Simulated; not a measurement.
# Transmission past a defect: (2,2) C nanotube, NO placed on top of one C

Aim: how much does this defect scatter, and at which energies?

Main program and level: unnamed code; DFT PBE, plane waves, PAW; relaxation of a wire's period, in the first sound run; inputs show where later runs differ.

Report form: the programs' logs are mostly left out.

## 1. Starting point

The cell holds 8 atoms: 8 C. Its edges and angles: a = 9.512 Å, b = 9.512 Å, c = 2.460 Å, α = 90.0°, β = 90.0°, γ = 90.0°. Vacuum lies along a and b. The structure's axis is c.

## 2. Relaxing the period

Band widths follow the bond lengths, so the wire is relaxed first. The atoms and the third cell vector are free; the box across stays fixed as vacuum. A Fermi-Dirac smearing is set since the result may be a metal. The pressure printed is a third of the stress's trace over the whole box, vacuum included; only the stress along the axis is relaxed.

Contents of input.yaml:

```yaml
crystal:
  lattice:
    - [9.512, 0.0, 0.0]
    - [0.0, 9.512, 0.0]
    - [0.0, 0.0, 2.4595121467]
  atoms:
    - { symbol: C, position: [0.571278403, 0.623457807, 0.0] }
    - { symbol: C, position: [0.642556795, 0.500000012, 0.0] }
    - { symbol: C, position: [0.376542217, 0.571278403, 0.5] }
    - { symbol: C, position: [0.500000012, 0.642556795, 0.5] }
    - { symbol: C, position: [0.500000012, 0.35744323, 0.5] }
    - { symbol: C, position: [0.623457807, 0.428721621, 0.5] }
    - { symbol: C, position: [0.35744323, 0.500000012, 0.0] }
    - { symbol: C, position: [0.428721621, 0.376542217, 0.0] }
kpoints:
  mp_grid: { grid: [1, 1, 33] }
scf:
  occupations: { method: fermi_dirac, width: 0.05 }
hamiltonian:
  xc: pbe
relax:
  cell: { fix: [a, b, alpha, beta, gamma] }
  max_steps: 60
```

On the command line:

```
> dft run input.yaml --threads 8 --pin off --max-ram 16384MiB --backend cpu --events-out ev --progress --plain --runs-dir out
```

Elapsed: 26 s, on 8 threads of Arm Neoverse V1, shared host; peak memory 0.66 GiB; 3.1 min of CPU time.

Step by step (22 of 32):

```tsv
step	energy less that of the first step (eV)	largest force component (eV/Å)	pressure (GPa)	volume (Å³)
1	0.0000	2.1842	11.26	222.53
2	-0.8285	0.8440	4.15	228.28
4	-0.9964	0.1179	-0.14	232.73
5	-0.9963	0.0970	-0.10	234.06
7	-0.9994	0.0229	0.01	233.32
8	-1.0000	0.0106	-0.03	233.34
10	-1.0008	0.0350	0.09	233.18
11	-1.0002	0.1173	-0.47	233.32
13	-1.0021	0.0408	-0.18	233.45
14	-1.0022	0.0794	-0.32	233.44
16	-1.0036	0.0049	-0.03	233.36
17	-1.0045	0.0461	-0.18	233.32
19	-1.0052	0.0388	0.02	233.40
20	-1.0058	0.0540	-0.24	233.34
22	-1.0063	0.0143	-0.07	233.36
23	-1.0049	0.0990	-0.45	233.35
25	-1.0065	0.0597	-0.25	233.32
26	-1.0068	0.0046	-0.05	233.33
28	-1.0071	0.0088	-0.03	233.28
29*	-1.0247	0.0038	0.09	233.28
31	-1.0246	0.0008	0.00	233.65
32*	-1.0249	0.0007	0.00	233.65
```

Relaxation steps marked * repeat the geometry before them on a plane-wave basis chosen anew for their cell, so energy and pressure can jump there. Other such steps can lie between the rows shown. Relaxation steps 9, 11, 23, 25 were tried and not accepted.

The run keeps the 8 symmetry operations that it works with, so distortions that break them were not tested.

```tsv
cell as run	before	after	change
c (Å)	2.460	2.582	+5.0 %
```

The atoms that moved most (Å, along periodic axes as changes of fractional coordinates times the final cell, across vacuum about the mean position):

```tsv
atom	dx	dy	dz	length
C3	0.350	0.463	0.000	0.581
C1	0.463	-0.350	0.000	0.581
C8	-0.463	0.350	0.000	0.581
C6	-0.350	-0.463	0.000	0.581
C4	0.552	-0.059	0.000	0.555
C7	0.059	0.552	0.000	0.555
C2	-0.059	-0.552	0.000	0.555
C5	-0.552	0.059	0.000	0.555
```

This step gave:

* energy at zero smearing: -1998.9428 eV
* cell length along the wire: 2.582 Å

The cell's length comes to 2.582 Å with spin left out.

## 3. The wire at its relaxed period

This step: DFT PBE, plane waves, PAW; channels and complex bands of a perfect wire.

At the relaxed period the Bloch states of the perfect wire are found at each energy: those that move forward count the open channels, and those that decay describe how a disturbance dies away inside the wire itself. An energy step of 0.05 eV is too coarse for the program's thermal average, and saves time.

Contents of input.yaml:

```yaml
crystal:
  lattice:
    - [9.512, 0.0, 0.0]
    - [0.0, 9.512, 0.0]
    - [0.0, 0.0, 2.582402732]
  atoms:
    - { symbol: C, position: [0.620001145, 0.586690418, 0.0] }
    - { symbol: C, position: [0.636341847, 0.442004633, 0.0] }
    - { symbol: C, position: [0.413309582, 0.620001145, 0.5] }
    - { symbol: C, position: [0.557995367, 0.636341847, 0.5] }
    - { symbol: C, position: [0.442004633, 0.363658153, 0.5] }
    - { symbol: C, position: [0.586690418, 0.379998855, 0.5] }
    - { symbol: C, position: [0.363658153, 0.557995367, 0.0] }
    - { symbol: C, position: [0.379998855, 0.413309582, 0.0] }
kpoints:
  mp_grid: { grid: [1, 1, 31] }
scf:
  occupations: { method: fermi_dirac, width: 0.05 }
hamiltonian:
  xc: pbe
output:
  transmission:
    e_range: [-1.5, 1.5]
    de: 0.05
    kmesh: [1, 1]
    reduced_basis: true
    leads: [[0, 0]]
basis:
  ecutwfc: "340 eV"
```

It took 79 s on 8 threads; peak memory 4.4 GiB; 9.7 min of CPU time.

Numbers from this step:

```
energy at zero smearing                                  : -1998.6574 eV
channels at the energy nearest the Fermi level, one spin : 2
band gap                                                 : 0 eV
```

Table of open channels of the lead, one spin by energy, zero at the Fermi level:

```tsv
energy (eV)	open channels of the lead, one spin
-1.50	1
-1.40	1
-1.30	1
-1.20	1
-1.10	1
-1.00	1
-0.90	1
-0.80	1
-0.65	1
-0.55	1
-0.45	1
-0.35	1
-0.25	2
-0.15	2
-0.05	2
0.00	2
0.05	2
0.15	2
0.25	2
0.35	2
0.45	2
0.55	2
0.65	2
0.80	3
0.90	3
1.00	3
1.10	3
1.20	3
1.30	3
1.40	3
1.50	3
```

The slowest values at each energy, most degenerate partners merged, listed up to 1.5 1/Å. Im kz of the slowest decaying states against energy, zero at the Fermi level:

```tsv
energy (eV)	decay 1 (Å⁻¹)	decay 2 (Å⁻¹)	decay 3 (Å⁻¹)	decay 4 (Å⁻¹)
-1.50	0.184	0.285	0.306	0.411
-1.35	0.207	0.296	0.300	0.413
-1.20	0.220	0.283	0.314	0.415
-1.05	0.225	0.269	0.327	0.417
-0.90	0.224	0.251	0.339	0.418
-0.75	0.217	0.227	0.349	0.419
-0.60	0.196	0.203	0.359	0.419
-0.45	0.147	0.183	0.368	0.419
-0.30	0.154	0.376	0.419	0.672
-0.15	0.109	0.383	0.419	0.419
0.00	0.0654	0.390	0.418	0.569
0.15	0.162	0.396	0.416	0.508
0.30	0.214	0.401	0.415	0.438
0.45	0.253	0.352	0.406	0.413
0.60	0.232	0.286	0.410	0.410
0.75	0.314	0.407	0.413	0.692
0.90	0.339	0.404	0.415	0.692
1.05	0.363	0.400	0.415	0.681
1.20	0.385	0.395	0.411	0.625
1.35	0.391	0.400	0.406	0.567
1.50	0.367	0.385	0.426	0.514
```

At the computed energy nearest the Fermi level there are 2 channels a spin.

## 4. Relaxation of the scattering region

This step: DFT PBE, plane waves, PAW; relaxation of a junction in a wire, ends held.

System of this step: (2,2) C nanotube, NO placed on top of one C. The cell holds 74 atoms: 72 C, 1 N and 1 O. Cell: a = 9.512 Å, b = 9.512 Å, c = 23.242 Å, α = 90.0°, β = 90.0°, γ = 90.0°. Regions: held atoms, 48 atoms (48 C); free atoms, 26 atoms (24 C, 1 N and 1 O). Vacuum lies along a and b. The structure's axis is c.

26 atoms at the defect are free to relax, while 48 stay where the perfect wire has them, so that the ends still repeat as a lead. The cutoff is set under the files' recommended one to save time.

Contents of input.yaml:

```yaml
crystal:
  lattice:
    - [9.512, 0.0, 0.0]
    - [0.0, 9.512, 0.0]
    - [0.0, 0.0, 23.241624588]
  atoms:
    - { symbol: C, position: [0.620001145, 0.586690418, 0.0] }
    - { symbol: C, position: [0.636341847, 0.442004633, 0.0] }
    - { symbol: C, position: [0.413309582, 0.620001145, 0.055555556] }
    - { symbol: C, position: [0.557995367, 0.636341847, 0.055555556] }
    - { symbol: C, position: [0.442004633, 0.363658153, 0.055555556] }
    - { symbol: C, position: [0.586690418, 0.379998855, 0.055555556] }
    - { symbol: C, position: [0.363658153, 0.557995367, 0.0] }
    - { symbol: C, position: [0.379998855, 0.413309582, 0.0] }
    - { symbol: C, position: [0.620001145, 0.586690418, 0.111111111] }
    - { symbol: C, position: [0.636341847, 0.442004633, 0.111111111] }
    - { symbol: C, position: [0.413309582, 0.620001145, 0.166666667] }
    - { symbol: C, position: [0.557995367, 0.636341847, 0.166666667] }
    - { symbol: C, position: [0.442004633, 0.363658153, 0.166666667] }
    - { symbol: C, position: [0.586690418, 0.379998855, 0.166666667] }
    - { symbol: C, position: [0.363658153, 0.557995367, 0.111111111] }
    - { symbol: C, position: [0.379998855, 0.413309582, 0.111111111] }
    - { symbol: C, position: [0.620001145, 0.586690418, 0.222222222] }
    - { symbol: C, position: [0.636341847, 0.442004633, 0.222222222] }
    - { symbol: C, position: [0.413309582, 0.620001145, 0.277777778] }
    - { symbol: C, position: [0.557995367, 0.636341847, 0.277777778] }
    - { symbol: C, position: [0.442004633, 0.363658153, 0.277777778] }
    - { symbol: C, position: [0.586690418, 0.379998855, 0.277777778] }
    - { symbol: C, position: [0.363658153, 0.557995367, 0.222222222] }
    - { symbol: C, position: [0.379998855, 0.413309582, 0.222222222] }
    - { symbol: C, position: [0.620001145, 0.586690418, 0.333333333] }
    - { symbol: C, position: [0.636341847, 0.442004633, 0.333333333] }
    - { symbol: C, position: [0.413309582, 0.620001145, 0.388888889] }
    - { symbol: C, position: [0.557995367, 0.636341847, 0.388888889] }
    - { symbol: C, position: [0.442004633, 0.363658153, 0.388888889] }
    - { symbol: C, position: [0.586690418, 0.379998855, 0.388888889] }
    - { symbol: C, position: [0.363658153, 0.557995367, 0.333333333] }
    - { symbol: C, position: [0.379998855, 0.413309582, 0.333333333] }
    - { symbol: C, position: [0.620001145, 0.586690418, 0.444444444] }
    - { symbol: C, position: [0.636341847, 0.442004633, 0.444444444] }
    - { symbol: C, position: [0.413309582, 0.620001145, 0.5] }
    - { symbol: C, position: [0.557995367, 0.636341847, 0.5] }
    - { symbol: C, position: [0.442004633, 0.363658153, 0.5] }
    - { symbol: C, position: [0.586690418, 0.379998855, 0.5] }
    - { symbol: C, position: [0.363658153, 0.557995367, 0.444444444] }
    - { symbol: C, position: [0.379998855, 0.413309582, 0.444444444] }
    - { symbol: C, position: [0.620001145, 0.586690418, 0.555555556] }
    - { symbol: C, position: [0.636341847, 0.442004633, 0.555555556] }
    - { symbol: C, position: [0.413309582, 0.620001145, 0.611111111] }
    - { symbol: C, position: [0.557995367, 0.636341847, 0.611111111] }
    - { symbol: C, position: [0.442004633, 0.363658153, 0.611111111] }
    - { symbol: C, position: [0.586690418, 0.379998855, 0.611111111] }
    - { symbol: C, position: [0.363658153, 0.557995367, 0.555555556] }
    - { symbol: C, position: [0.379998855, 0.413309582, 0.555555556] }
    - { symbol: C, position: [0.620001145, 0.586690418, 0.666666667] }
    - { symbol: C, position: [0.636341847, 0.442004633, 0.666666667] }
    - { symbol: C, position: [0.413309582, 0.620001145, 0.722222222] }
    - { symbol: C, position: [0.557995367, 0.636341847, 0.722222222] }
    - { symbol: C, position: [0.442004633, 0.363658153, 0.722222222] }
    - { symbol: C, position: [0.586690418, 0.379998855, 0.722222222] }
    - { symbol: C, position: [0.363658153, 0.557995367, 0.666666667] }
    - { symbol: C, position: [0.379998855, 0.413309582, 0.666666667] }
    - { symbol: C, position: [0.620001145, 0.586690418, 0.777777778] }
    - { symbol: C, position: [0.636341847, 0.442004633, 0.777777778] }
    - { symbol: C, position: [0.413309582, 0.620001145, 0.833333333] }
    - { symbol: C, position: [0.557995367, 0.636341847, 0.833333333] }
    - { symbol: C, position: [0.442004633, 0.363658153, 0.833333333] }
    - { symbol: C, position: [0.586690418, 0.379998855, 0.833333333] }
    - { symbol: C, position: [0.363658153, 0.557995367, 0.777777778] }
    - { symbol: C, position: [0.379998855, 0.413309582, 0.777777778] }
    - { symbol: C, position: [0.620001145, 0.586690418, 0.888888889] }
    - { symbol: C, position: [0.636341847, 0.442004633, 0.888888889] }
    - { symbol: C, position: [0.413309582, 0.620001145, 0.944444444] }
    - { symbol: C, position: [0.557995367, 0.636341847, 0.944444444] }
    - { symbol: C, position: [0.442004633, 0.363658153, 0.944444444] }
    - { symbol: C, position: [0.586690418, 0.379998855, 0.944444444] }
    - { symbol: C, position: [0.363658153, 0.557995367, 0.888888889] }
    - { symbol: C, position: [0.379998855, 0.413309582, 0.888888889] }
    - { symbol: "N", position: [0.442004646, 0.209116521, 0.5], spin: 0.4 }
    - { symbol: O, position: [0.442004656, 0.086113998, 0.5], spin: 0.4 }
magnetization:
  spin_polarized: true
kpoints:
  mp_grid: { grid: [1, 1, 1] }
scf:
  occupations: { method: fermi_dirac, width: 0.1 }
hamiltonian:
  xc: pbe
relax:
  constraints:
    - { sites: [0, 1, 2, 3, 4, 5, 6, 7, 8, 9, 10, 11, 12, 13, 14, 15, 16, 17, 18, 19, 20, 21, 22, 23, 48, 49, 50, 51, 52, 53, 54, 55, 56, 57, 58, 59, 60, 61, 62, 63, 64, 65, 66, 67, 68, 69, 70, 71] }
  f_tol: 0.07
  max_steps: 30
basis:
  ecutwfc: "340 eV"
```

The job ended after 4.7 min (8 threads; peak memory 2.2 GiB; 35 min of CPU time).

The steps of the relaxation (22 of 27):

```tsv
step	energy less that of the first step (eV)	largest force component (eV/Å)
1	0.0000	5.0280
2	-0.5709	2.4298
3	-0.7501	0.9829
5	-0.9347	0.8019
6	-0.9677	0.5377
7	-0.9996	0.8010
8	-1.0206	0.8855
10	-1.1965	2.8365
11	-1.4818	3.0289
12	-1.9169	3.2366
13	-2.1740	3.5603
15	-2.3463	0.7884
16	-2.3905	0.1530
17	-2.3952	0.3120
18	-2.4027	0.5616
20	-2.4784	0.7414
21	-2.5267	0.5349
22	-2.5546	1.0569
23	-2.5840	0.3796
25	-2.6164	0.2305
26	-2.6252	0.1594
27	-2.6280	0.0445
```

The atoms that moved most (Å):

```tsv
atom	dx	dy	dz	length
O74	-0.664	0.416	0.975	1.251
N73	-0.275	-0.252	-0.058	0.377
C37	-0.106	-0.217	0.013	0.242
C38	0.098	-0.025	0.012	0.102
C41	0.025	0.066	-0.009	0.071
C36	0.009	0.064	0.010	0.065
C33	0.017	0.055	0.025	0.063
C34	-0.017	0.015	0.045	0.051
```

Numbers from this step:

```yaml
energy_at_zero_smearing: -18936.8092 eV
absolute_moment: 0 μB
```

The largest force component on a free atom ends at 0.044 eV/Å, under the limit of 0.07. N ends nearest to O at 1.21 Å and C at 1.52 Å.

[end of part 1 of 2]

[Logs are printed without paths, hosts, clocks, repeated set-up lines and the standing remarks that a program may print on its own settings, such as how far it seeks lower states.]

[Hosts, paths, dates, database ids (printed as entryN), source tags and the programs' standing remarks are cut or masked in the printed files.]
